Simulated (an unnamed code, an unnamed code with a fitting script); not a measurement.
# GaN (F-43m): converging an RPA energy

How far must mesh and response cutoff go for RPA on GaN (F-43m)?

Main program and level: unnamed code; EXX+RPA on LDA, plane waves, norm-conserving pseudopotentials.

In doubt: RPA on norm-conserving files with a d shell is listed as unsure, so the values of those runs are not to be relied on.

**1. The structure**

It takes space group F-43m (No. 216, cubic). Conventional cell: a = 4.507 Å, b = 4.507 Å, c = 4.507 Å, α = 90.00°, β = 90.00°, γ = 90.00°. Nearest to Ga lie 4 N at 1.95 Å. Nearest to N lie 4 Ga at 1.95 Å. Farther neighbours and most contacts between anions are not listed.

The cell and positions are those that the Materials Project relaxed with its own functionals (PBE, PBE+U or r2SCAN), kept fixed. This is not the form that GaN usually takes at ambient conditions. The program's search for lower electronic states was switched off, so nothing shows that the state found is the lowest.

**2. Base settings, 4×4×4 mesh, cutoffs to 160 eV, 105 empty bands**

The RPA correlation energy is summed at several response cutoffs, since it converges slowly from above.

File input.yaml:

```yaml
crystal:
  lattice:
    - [0.0, 2.25350061, 2.25350061]
    - [2.25350061, 0.0, 2.25350061]
    - [2.25350061, 2.25350061, 0.0]
  atoms:
    - { symbol: Ga, position: [0.0, 0.0, 0.0] }
    - { symbol: "N", position: [0.25, 0.25, 0.25] }
kpoints:
  mp_grid: { grid: [4, 4, 4] }
hamiltonian:
  xc: lda
  pseudopotentials: { kind: nc, xc_functional: pbe }
scf:
  occupations: { method: fixed }
  lower_state_search: "off"
  convergence: { dr2_threshold: 1.0e-09 }
output:
  rpa_energy:
    ecut_chi_ladder: [96, 112, 128, 144, 160]
    long_wavelength: optical_limit
    n_empty_bands: 105
basis:
  ecutwfc: 1240.0
  xc_grid: 3
```

On the command line:

```console
> dft run input.yaml --threads 4 --pin off --max-ram 18432MiB --backend cpu --events-out ev --progress --plain --runs-dir out
```

Log:

```text
Engine: dft, aarch64-unknown-linux-gnu
Pseudopotentials: kind: nc
Pseudopotential: Ga, nc, valence charge 13, recommended cutoff 1088.45545 eV (normal), Ga.nc.paw
Pseudopotential: N, nc, valence charge 5, recommended cutoff 1240 eV (normal), N.nc.paw
Functional definition: SPW92
  exchange = slater_x
  correlation = pw_c
Crystal: 2 atoms, lattice volume = 22.888 Å³
Basis set: ecut = 1240 eV, 2229 PW (Γ), exchange–correlation on 120×120×120 points (27 copies of the dense FFT grid, shifted against one another)
Bands: 13, of which v1, the nominal top of the filled ones, is band 9 counted from 1 (8 counted from 0)
Symmetry: 24 space group operations
Space group: F-43m (ITA 216), of the structure as read, at distance tolerance 2.8e-5 Å
k-points: 8 of 64 (time reversal used)
Non-local potential: Ga, projectors of the file, l = 0: 2, l = 1: 2, l = 2: 2
Non-local potential: N, projectors of the file, l = 0: 2, l = 1: 2
Initial density: superposition of atomic densities (chi_scale 0.1, normalization cell, long waves kept (reshape's long-wave potential 0.00 eV rms))
Initial wavefunctions: pseudopotential atomic-orbital guess
Functional: x = slater, c = lda
SCF iter   1: F=—  HF=-2366.558110 eV  |F-HF|=—  |Δ(HF+E_count)|=         —  Δρ=7.25e-2  dr2=1.48e0  ethr=3.10e-3  ⟨swp⟩=5.6  Hψ=552  notcnv=0  defer=14
preconditioner: auto → none  [insulator: Δε(μ)=2.169 eV  Ē_g=18.655 eV  n_scr=8 (ndim 8)  ℏωp=32.9 eV  f_vac=0.000  ε∞_Penn≈4.1]
SCF iter   2: F=—  HF=-2366.221477 eV  |F-HF|=—  |Δ(HF+E_count)|=   3.37e-1  Δρ=4.83e-2  dr2=3.27e-1  ethr=3.10e-3  ⟨swp⟩=2.9  Hψ=228  notcnv=0  defer=14
SCF iter   3: F=—  HF=-2366.135622 eV  |F-HF|=—  |Δ(HF+E_count)|=   8.59e-2  Δρ=1.51e-2  dr2=3.10e-2  ethr=1.81e-3  ⟨swp⟩=2.2  Hψ=171  notcnv=0  defer=14
SCF iter   4: F=—  HF=-2366.127157 eV  |F-HF|=—  |Δ(HF+E_count)|=   8.47e-3  Δρ=2.19e-3  dr2=4.92e-4  ethr=1.72e-4  ⟨swp⟩=2.0  Hψ=142  notcnv=0  defer=14
SCF iter   5: F=—  HF=-2366.127067 eV  |F-HF|=—  |Δ(HF+E_count)|=   9.00e-5  Δρ=3.07e-4  dr2=5.65e-6  ethr=2.73e-6  ⟨swp⟩=2.1  Hψ=181  notcnv=0  defer=14
SCF iter   6: F=—  HF=-2366.127068 eV  |F-HF|=—  |Δ(HF+E_count)|=   9.43e-7  Δρ=5.72e-5  dr2=3.28e-7  ethr=3.14e-8  ⟨swp⟩=2.6  Hψ=176  notcnv=0  defer=3
SCF iter   7: F=—  HF=-2366.127068 eV  |F-HF|=—  |Δ(HF+E_count)|=   7.16e-8  Δρ=6.46e-6  dr2=3.72e-9  ethr=1.82e-9  ⟨swp⟩=2.8  Hψ=171  notcnv=0
SCF iter   8: F=-2366.127068 eV  HF=-2366.127068 eV  |F-HF|=1.20e-10  |Δ(HF+E_count)|=  8.79e-10  Δρ=1.40e-6  dr2=1.90e-10  ethr=5.56e-12  ⟨swp⟩=4.8  Hψ=398  notcnv=0
SCF 1 converged in 8 iterations: F = -2366.127068 eV  dr2 = 1.90e-10
NSCF: frozen V_eff on 8 k-points
EXX+RPA screening: q 1/8 (q-point 5)
EXX+RPA screening: q 2/8 (q-point 6)
EXX+RPA screening: q 3/8 (q-point 2)
EXX+RPA screening: q 4/8
EXX+RPA screening: q 5/8 (q-point 8)
EXX+RPA screening: q 6/8 (q-point 3)
EXX+RPA screening: q 7/8
EXX+RPA screening: q 8/8 (q-point 1)
NSCF: frozen V_eff on 1 k-points
SCF converged after 8 iterations
Free energy (F): -2366.127068 eV
Harris-Foulkes:  -2366.127068 eV  (|F-HF|=1.20e-10)
Internal energy: -2366.127068 eV  (E = F + TS)
E sigma→0 (E₀):  -2366.127068 eV
Fermi energy:    10.355736 eV
--- Per-component energies (eV) ---
  E_band       = 6.306509
  E_kinetic    = 1896.324757
  E_local      = -1776.744216  (includes V_loc(G=0)·N_el)
  E_nonlocal   = -831.176658
  E_hartree    = 588.857759
  E_xc         = -655.953757
  E_vxc        = -459.813204  (∫ρ·V_xc dr)
  E_ewald      = -1587.434952
  E_smearing   = -0.000000  (= −TS)
  E_closure    = 0.000000  (closes the sum)
  Σ components = -2366.127068   (vs F -2366.127068, Δ=0.00e0)
--- Band table (eV; the first three rows and the last of 8) ---
  k-point 0: bands = [... 5 lower, -2.8098, 10.3557, 10.3557, 10.3557, 11.8357, 20.2882, 20.2882, 20.2882]
  k-point 1: bands = [... 5 lower, -2.7804, 6.3756, 9.8106, 9.8106, 14.1772, 18.8722, 20.7853, 20.7853]
  k-point 2: bands = [... 5 lower, -1.5562, 3.1096, 9.3445, 9.3445, 14.6610, 18.9625, 20.4343, 20.4343]
  k-point 7: bands = [... 5 lower, -0.8247, 4.4237, 6.5566, 6.5838, 16.4619, 18.4751, 20.3278, 21.2521]
--- EXX+RPA: 4×4×4 mesh (8 irreducible q, 154/512 k–q pairs), 114 bands' worth read of 119 solved (the sum completed by the states above those read; Γ's head and wings end at those read), 9 occupied, 13 to 15 frequency nodes, the response taken to reach 1104.9 eV, pair-density box ratio 4, q→0 included in E_x (Coulomb truncated on the Wigner–Seitz cell) and E_c (k·p head, wings) ---
  smallest occupied→empty transition 1.480e0 eV, smallest direct gap 1.480e0 eV
  indirect gap at most 1.480e0 eV, over 8 k-points of the mesh
  q→0 term of E_c: -0.116 eV. Its linear part alone, which the term's logarithm partly gives back, by the exact frequency integral: -0.253 eV, with the singular values of its first-order overlaps capped at one, above which no states can give them; of that, -0.015 eV (6.1 %) stands at the cap, where the true value lies between nought and that figure. Uncapped it would be -0.262 eV. The k-point off which, with its imag [...]
  bands read: the sum over 114 bands ends inside a degenerate multiplet in 1 slot, whose members it reads at an even weight; the widest, k=0: bands 114 to 116 (counted from 1) at 1/3 each
  E_x                     =      -249.053882 eV
  E_xc[n_v+n_c], E_xc[n_v] =      -655.953756, -310.199611 eV (parent functional, the pass's orbitals; any nonlocal part keeps n_c)
  E_c ladder  E_cut^χ (eV)   ⟨N_G⟩      E_cut^sphere (eV)      E_c (eV)
                   96.00       48.7             95.80        -22.544811
                  112.00       60.0            110.03        -24.433375
                  128.00       76.7            129.63        -26.587263
                  144.00       90.1            144.36        -27.919636
                  160.00      105.2            160.05        -29.129487
  E_c(E_cut→∞)            =       -34.544794 ± 0.403128 eV  (E_cut^-3/2 fit over 5 rungs)
  S(q), 6 of 7 wave vectors   |q| (1/Å)       S_0(q)   S_0 (bands read)   S_RPA(q)   (top rung; structure_factors; the frequency nodes sum S_0 to within 5.4e-10)
    ( 0.0000,  0.0000,  0.2500)    0.60366     0.061917           0.058083   0.032903
    ( 0.0000,  0.2500,  0.2500)    0.69705     0.081227           0.076112   0.043855
    ( 0.0000,  0.2500, -0.2500)    0.98577     0.144099           0.133836   0.083817
    ( 0.0000,  0.2500,  0.5000)    1.15592     0.185467           0.171328   0.112485
    ( 0.0000,  0.0000,  0.5000)    1.20732     0.194171           0.178736   0.119512
    ( 0.0000,  0.5000,  0.5000)    1.39409     0.245940           0.225309   0.157572
  core–valence xc dropped  : E_EXX =     -1959.227194 eV   E_EXX+RPA =     -1993.771988 eV
  core–valence xc semilocal: E_EXX =     -2304.981339 eV   E_EXX+RPA =     -2339.526133 eV
```

It took 14 s on 4 threads of Arm Neoverse V2, shared host; peak memory 0.52 GiB.

Numbers from this step:

* exact exchange energy: -249.0539 eV
* RPA correlation energy: -34.54 eV

Extrapolated from these cutoffs, the correlation energy is -17.27 eV per atom (fit error 0.20); such a limit moves with the range of cutoffs.

RPA ladder, by row:

| response cutoff (eV) | mean plane waves | sphere-equivalent cutoff (eV) | correlation energy (eV) |
| --- | --- | --- | --- |
| 96 | 48.73 | 95.8 | -22.54 |
| 112 | 59.98 | 110 | -24.43 |
| 128 | 76.7 | 129.6 | -26.59 |
| 144 | 90.14 | 144.4 | -27.92 |
| 160 | 105.2 | 160.1 | -29.13 |

**3. Base settings, 4×4×4 mesh, cutoffs to 160 eV, 110 empty bands, volume +5 %**

The cell differs from the one that the last finished run ended in (a 3.187 → 3.239 Å, b 3.187 → 3.239 Å, c 3.187 → 3.239 Å).

input.yaml, the sections that differ from step 2:

```yaml
crystal:
  lattice:
    - [0.0, 2.2904498101, 2.2904498101]
    - [2.2904498101, 0.0, 2.2904498101]
    - [2.2904498101, 2.2904498101, 0.0]
  atoms:
    - { symbol: Ga, position: [0.0, 0.0, 0.0] }
    - { symbol: "N", position: [0.25, 0.25, 0.25] }
output:
  rpa_energy:
    ecut_chi_ladder: [96, 112, 128, 144, 160]
    long_wavelength: optical_limit
    n_empty_bands: 110
# kpoints, hamiltonian, scf, basis: as in step 2
```

Log:

```text
[...]
Crystal: 2 atoms, lattice volume = 24.032 Å³
Basis set: ecut = 1240 eV, 2421 PW (Γ), exchange–correlation on 120×120×120 points (27 copies of the dense FFT grid, shifted against one another)
Bands: 13, of which v1, the nominal top of the filled ones, is band 9 counted from 1 (8 counted from 0)
Symmetry: 24 space group operations
[...]
k-points: 8 of 64 (time reversal used)
[...]
( 0.0000,  0.2500, -0.2500)    0.96987     0.142820           0.132975   0.082648
    ( 0.0000,  0.2500,  0.5000)    1.13727     0.183664           0.170099   0.110891
    ( 0.0000,  0.0000,  0.5000)    1.18784     0.192055           0.177245   0.117817
    ( 0.0000,  0.5000,  0.5000)    1.37161     0.243318           0.223522   0.155310
  core–valence xc dropped  : E_EXX =     -1959.109655 eV   E_EXX+RPA =     -1993.746042 eV
  core–valence xc semilocal: E_EXX =     -2304.833232 eV   E_EXX+RPA =     -2339.469620 eV
[key lines of the parts left out:]
SCF converged after 8 iterations
Free energy (F): -2366.055836 eV
Fermi energy:    9.583406 eV
```

It took 16 s on 4 threads; peak memory 0.55 GiB; 30 s of CPU time.

Numbers from this step:

```
exact exchange energy  : -248.0404 eV
RPA correlation energy : -34.64 eV
```

Extrapolated from these cutoffs, the correlation energy is -17.32 eV per atom (fit error 0.21); such a limit moves with the range of cutoffs.

RPA ladder, by row:

| response cutoff (eV) | mean plane waves | sphere-equivalent cutoff (eV) | correlation energy (eV) |
| --- | --- | --- | --- |
| 96 | 51.36 | 96.04 | -22.65 |
| 112 | 64.23 | 111.5 | -24.67 |
| 128 | 78.58 | 127.5 | -26.45 |
| 144 | 93.52 | 143.2 | -27.9 |
| 160 | 111.2 | 160.8 | -29.25 |

**4. Response cutoff, 4×4×4 mesh, cutoffs to 90 eV, 44 empty bands**

input.yaml, the sections that differ from step 3:

```yaml
crystal:
  lattice:
    - [0.0, 2.25350061, 2.25350061]
    - [2.25350061, 0.0, 2.25350061]
    - [2.25350061, 2.25350061, 0.0]
  atoms:
    - { symbol: Ga, position: [0.0, 0.0, 0.0] }
    - { symbol: "N", position: [0.25, 0.25, 0.25] }
output:
  rpa_energy:
    ecut_chi_ladder: [54, 63, 72, 81, 90]
    long_wavelength: optical_limit
    n_empty_bands: 44
# kpoints, hamiltonian, scf, basis: as in step 3
```

Log:

```text
[...]
Crystal: 2 atoms, lattice volume = 22.888 Å³
Basis set: ecut = 1240 eV, 2229 PW (Γ), exchange–correlation on 120×120×120 points (27 copies of the dense FFT grid, shifted against one another)
Bands: 13, of which v1, the nominal top of the filled ones, is band 9 counted from 1 (8 counted from 0)
Symmetry: 24 space group operations
[...]
k-points: 8 of 64 (time reversal used)
[...]
( 0.0000,  0.2500, -0.2500)    0.98577     0.144099           0.121478   0.085013
    ( 0.0000,  0.2500,  0.5000)    1.15592     0.185467           0.154339   0.114208
    ( 0.0000,  0.0000,  0.5000)    1.20732     0.194171           0.160241   0.121639
    ( 0.0000,  0.5000,  0.5000)    1.39409     0.245940           0.200619   0.160474
  core–valence xc dropped  : E_EXX =     -1959.227194 eV   E_EXX+RPA =     -1986.231946 eV
  core–valence xc semilocal: E_EXX =     -2304.981339 eV   E_EXX+RPA =     -2331.986091 eV
[key lines of the parts left out:]
SCF converged after 8 iterations
Free energy (F): -2366.127068 eV
Fermi energy:    10.355736 eV
```

The job ended after 8.9 s (4 threads; peak memory 0.34 GiB; 16 s of CPU time).

This step gave:

| Property | Result |
| --- | --- |
| exact exchange energy | -249.0539 eV |
| RPA correlation energy | -27.00 eV |

Extrapolated from these cutoffs, the correlation energy is -13.50 eV per atom (fit error 0.29); such a limit moves with the range of cutoffs.

**5. Response cutoff, 4×4×4 mesh, cutoffs to 90 eV, 46 empty bands, volume +5 %**

input.yaml, the sections that differ from step 4:

```yaml
crystal:
  lattice:
    - [0.0, 2.2904498101, 2.2904498101]
    - [2.2904498101, 0.0, 2.2904498101]
    - [2.2904498101, 2.2904498101, 0.0]
  atoms:
    - { symbol: Ga, position: [0.0, 0.0, 0.0] }
    - { symbol: "N", position: [0.25, 0.25, 0.25] }
output:
  rpa_energy:
    ecut_chi_ladder: [54, 63, 72, 81, 90]
    long_wavelength: optical_limit
    n_empty_bands: 46
# kpoints, hamiltonian, scf, basis: as in step 4
```

Log:

```text
[...]
Crystal: 2 atoms, lattice volume = 24.032 Å³
Basis set: ecut = 1240 eV, 2421 PW (Γ), exchange–correlation on 120×120×120 points (27 copies of the dense FFT grid, shifted against one another)
Bands: 13, of which v1, the nominal top of the filled ones, is band 9 counted from 1 (8 counted from 0)
Symmetry: 24 space group operations
[...]
k-points: 8 of 64 (time reversal used)
[...]
( 0.0000,  0.2500, -0.2500)    0.96987     0.142820           0.120942   0.083648
    ( 0.0000,  0.2500,  0.5000)    1.13727     0.183664           0.153566   0.112600
    ( 0.0000,  0.0000,  0.5000)    1.18784     0.192055           0.159268   0.119985
    ( 0.0000,  0.5000,  0.5000)    1.37161     0.243318           0.199496   0.158318
  core–valence xc dropped  : E_EXX =     -1959.109655 eV   E_EXX+RPA =     -1986.325221 eV
  core–valence xc semilocal: E_EXX =     -2304.833232 eV   E_EXX+RPA =     -2332.048799 eV
[key lines of the parts left out:]
SCF converged after 8 iterations
Free energy (F): -2366.055836 eV
Fermi energy:    9.583406 eV
```

It took 8.3 s on 4 threads; peak memory 0.35 GiB.

This step gave:

```
exact exchange energy  : -248.0404 eV
RPA correlation energy : -27.22 eV
```

Extrapolated from these cutoffs, the correlation energy is -13.61 eV per atom (fit error 0.33); such a limit moves with the range of cutoffs.

**6. Response cutoff, 4×4×4 mesh, cutoffs to 240 eV, 193 empty bands**

input.yaml, the sections that differ from step 5:

```yaml
crystal:
  lattice:
    - [0.0, 2.25350061, 2.25350061]
    - [2.25350061, 0.0, 2.25350061]
    - [2.25350061, 2.25350061, 0.0]
  atoms:
    - { symbol: Ga, position: [0.0, 0.0, 0.0] }
    - { symbol: "N", position: [0.25, 0.25, 0.25] }
output:
  rpa_energy:
    ecut_chi_ladder: [144, 168, 192, 216, 240]
    long_wavelength: optical_limit
    n_empty_bands: 193
# kpoints, hamiltonian, scf, basis: as in step 5
```

Log:

```text
[...]
Crystal: 2 atoms, lattice volume = 22.888 Å³
Basis set: ecut = 1240 eV, 2229 PW (Γ), exchange–correlation on 120×120×120 points (27 copies of the dense FFT grid, shifted against one another)
Bands: 13, of which v1, the nominal top of the filled ones, is band 9 counted from 1 (8 counted from 0)
Symmetry: 24 space group operations
[...]
k-points: 8 of 64 (time reversal used)
[...]
( 0.0000,  0.2500, -0.2500)    0.98577     0.144099           0.139181   0.083601
    ( 0.0000,  0.2500,  0.5000)    1.15592     0.185467           0.178679   0.112171
    ( 0.0000,  0.0000,  0.5000)    1.20732     0.194171           0.186752   0.119221
    ( 0.0000,  0.5000,  0.5000)    1.39409     0.245940           0.236006   0.157147
  core–valence xc dropped  : E_EXX =     -1959.227194 eV   E_EXX+RPA =     -1996.621256 eV
  core–valence xc semilocal: E_EXX =     -2304.981339 eV   E_EXX+RPA =     -2342.375401 eV
[key lines of the parts left out:]
SCF converged after 8 iterations
Free energy (F): -2366.127068 eV
Fermi energy:    10.355736 eV
```

Run time: 35 s. Hardware: 4 threads; peak memory 0.84 GiB.

This step gave:

* exact exchange energy: -249.0539 eV
* RPA correlation energy: -37.39 eV

Extrapolated from these cutoffs, the correlation energy is -18.70 eV per atom (fit error 0.09); such a limit moves with the range of cutoffs.

**7. Response cutoff, 4×4×4 mesh, cutoffs to 240 eV, 202 empty bands, volume +5 %**

input.yaml, the sections that differ from step 6:

```yaml
crystal:
  lattice:
    - [0.0, 2.2904498101, 2.2904498101]
    - [2.2904498101, 0.0, 2.2904498101]
    - [2.2904498101, 2.2904498101, 0.0]
  atoms:
    - { symbol: Ga, position: [0.0, 0.0, 0.0] }
    - { symbol: "N", position: [0.25, 0.25, 0.25] }
output:
  rpa_energy:
    ecut_chi_ladder: [144, 168, 192, 216, 240]
    long_wavelength: optical_limit
    n_empty_bands: 202
# kpoints, hamiltonian, scf, basis: as in step 6
```

Log:

```text
[...]
Crystal: 2 atoms, lattice volume = 24.032 Å³
Basis set: ecut = 1240 eV, 2421 PW (Γ), exchange–correlation on 120×120×120 points (27 copies of the dense FFT grid, shifted against one another)
Bands: 13, of which v1, the nominal top of the filled ones, is band 9 counted from 1 (8 counted from 0)
Symmetry: 24 space group operations
[...]
k-points: 8 of 64 (time reversal used)
[...]
( 0.0000,  0.2500, -0.2500)    0.96987     0.142820           0.138041   0.082414
    ( 0.0000,  0.2500,  0.5000)    1.13727     0.183664           0.177067   0.110566
    ( 0.0000,  0.0000,  0.5000)    1.18784     0.192055           0.184846   0.117470
    ( 0.0000,  0.5000,  0.5000)    1.37161     0.243318           0.233663   0.154871
  core–valence xc dropped  : E_EXX =     -1959.109655 eV   E_EXX+RPA =     -1996.549919 eV
  core–valence xc semilocal: E_EXX =     -2304.833232 eV   E_EXX+RPA =     -2342.273496 eV
[key lines of the parts left out:]
SCF converged after 8 iterations
Free energy (F): -2366.055836 eV
Fermi energy:    9.583406 eV
```

Wall time 39 s (4 threads); peak memory 0.9 GiB; 72 s of CPU time.

Numbers from this step:

- exact exchange energy: -248.0404 eV
- RPA correlation energy: -37.44 eV

Extrapolated from these cutoffs, the correlation energy is -18.72 eV per atom (fit error 0.09); such a limit moves with the range of cutoffs.

[end of part 1 of 4]

[Paths, hosts, dates, memory and timing lines, banners, echoed tables and standing remarks are left out of the program output.]

[Logs are printed without paths, hosts, clocks, repeated set-up lines and the standing remarks that a program may print on its own settings, such as how far it seeks lower states.]

[Runs of the session that timed out or met a known fault of the program may be left out.]

[Hosts, paths, dates, database ids (printed as entryN), source tags and the programs' standing remarks are cut or masked in the printed files.]
